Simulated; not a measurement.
**The 1T-SnS2 bilayer (AA) between two gates**

Aim: screening and gap of the neutral 1T-SnS2 bilayer (AA) between oppositely charged gates.

Main program and level: unnamed code; plane-wave DFT, PBE-D3(BJ), built-in PAW, in the first sound run; inputs show where later runs differ.

### 1. The starting structure

The cell holds 6 atoms: 4 S and 2 Sn. Cell: a = 3.700 Å, b = 3.700 Å, c = 44.230 Å, α = 90.0°, β = 90.0°, γ = 120.0°. Regions: layer 1: 1T-SnS2, 3 atoms (2 S and 1 Sn); layer 2: 1T-SnS2, 3 atoms (2 S and 1 Sn). Vacuum lies along c.

### 2. Relaxing the slab

The starting cell is a guess, so the in-plane lattice and the atoms are relaxed first, with the slab cut off from its images along the normal.

Contents of input.yaml:

```yaml
crystal:
  lattice:
    - [3.7, 0.0, 0.0]
    - [-1.85, 3.204293994, 0.0]
    - [0.0, 0.0, 44.2303336865]
  atoms:
    - { symbol: S, position: [0.6666666667, 0.3333333333, 0.4250476637] }
    - { symbol: Sn, position: [0.0, 0.0, 0.4455671432] }
    - { symbol: S, position: [0.3333333333, 0.6666666667, 0.4660866225] }
    - { symbol: S, position: [0.6666666667, 0.3333333333, 0.5339133775] }
    - { symbol: Sn, position: [0.0, 0.0, 0.5544328568] }
    - { symbol: S, position: [0.3333333333, 0.6666666667, 0.5749523363] }
  periodic: [true, true, false]
kpoints:
  mp_grid: { grid: [12, 12, 1] }
hamiltonian:
  xc: pbe
  dispersion: d3bj
scf:
  occupations: { method: fermi_dirac, width: 0.05 }
  convergence: { dr2_threshold: 1.0e-09 }
relax:
  f_tol: 0.004
  max_steps: 90
  cell: {}
output:
  write_potential: true
  write_density: true
  volumetric_format: npy
```

The run is started by

```sh
> dft run input.yaml --threads 4 --pin off --max-ram 6144MiB --backend cpu --events-out ev --progress --plain --runs-dir out
```

Then come: gated layer, displacement field 0; gated layer, displacement field 1.81 V/nm; gated layer, displacement field -1.81 V/nm; gated layer, displacement field 3.62 V/nm; gated layer, displacement field -3.62 V/nm; gated layer, displacement field 5.43 V/nm; the series together; the same run with other settings. Settings of the main run: cutoff 420 eV, 24×24×1 k-mesh, smearing width 0.05 eV, 2 layers, stack 1T-SnS2 bilayer (AA), gates two, opposite, displacement field 0, distance from the layer to a gate 4.5 Å.

Q: Predict the gap with uncharged gates and gap at 5.43 V/nm.

The gap goes from 1.52 to 1.17 eV at 5.4 V/nm. The layers screen the field: the voltage is that of a vacuum gap 9.7 Å narrower than the real distance. The gates are charged sheets behind model barriers, not atoms. Gaps are the smaller of those on the path and on the mesh; band edges between these points would make them smaller still.

| Quantity | Value |
| --- | --- |
| gap with uncharged gates | 1.52 eV |
| electrostatic distance between the gates | 8.11 Å |
| geometric distance between the gates | 17.8 Å |
| gap at 5.43 V/nm | 1.17 eV |

Spin-orbit coupling enters in a check alone.

Measured cost of this study's runs, whether or not they are used above (SnS2, 6 atoms, cutoff 420 eV), all on 4 threads of Arm Neoverse N1, shared host:

| run | level | k-mesh | runs | wall time |
| --- | --- | --- | --- | --- |
| cell relaxation | PBE-D3(BJ) | 12×12×1 | 1 | 2.7 min |
| SCF, bands and DOS | PBE-D3(BJ) | 24×24×1 | 3 | 96 s to 2 min each |
| SCF and bands | PBE-D3(BJ) | 24×24×1 | 3 | 1.8 min each |
| SCF and bands (altered settings) | PBE-D3(BJ), spin-orbit | 16×16×1 | 1 | 8.6 min |
| SCF and bands (altered settings) | PBE-D3(BJ), spin-orbit | 24×24×1 | 1 | 13 min |

[Logs are printed without paths, hosts, clocks, repeated set-up lines and the standing remarks that a program may print on its own settings, such as how far it seeks lower states.]

[Hosts, paths, dates, database ids (printed as entryN), source tags and the programs' standing remarks are cut or masked in the printed files.]

[Maps of the electrostatic potential energy from the program leave out the sawtooth potential of an applied field or a dipole correction, so their vacuum need not be flat; planar profiles and work functions include it.]
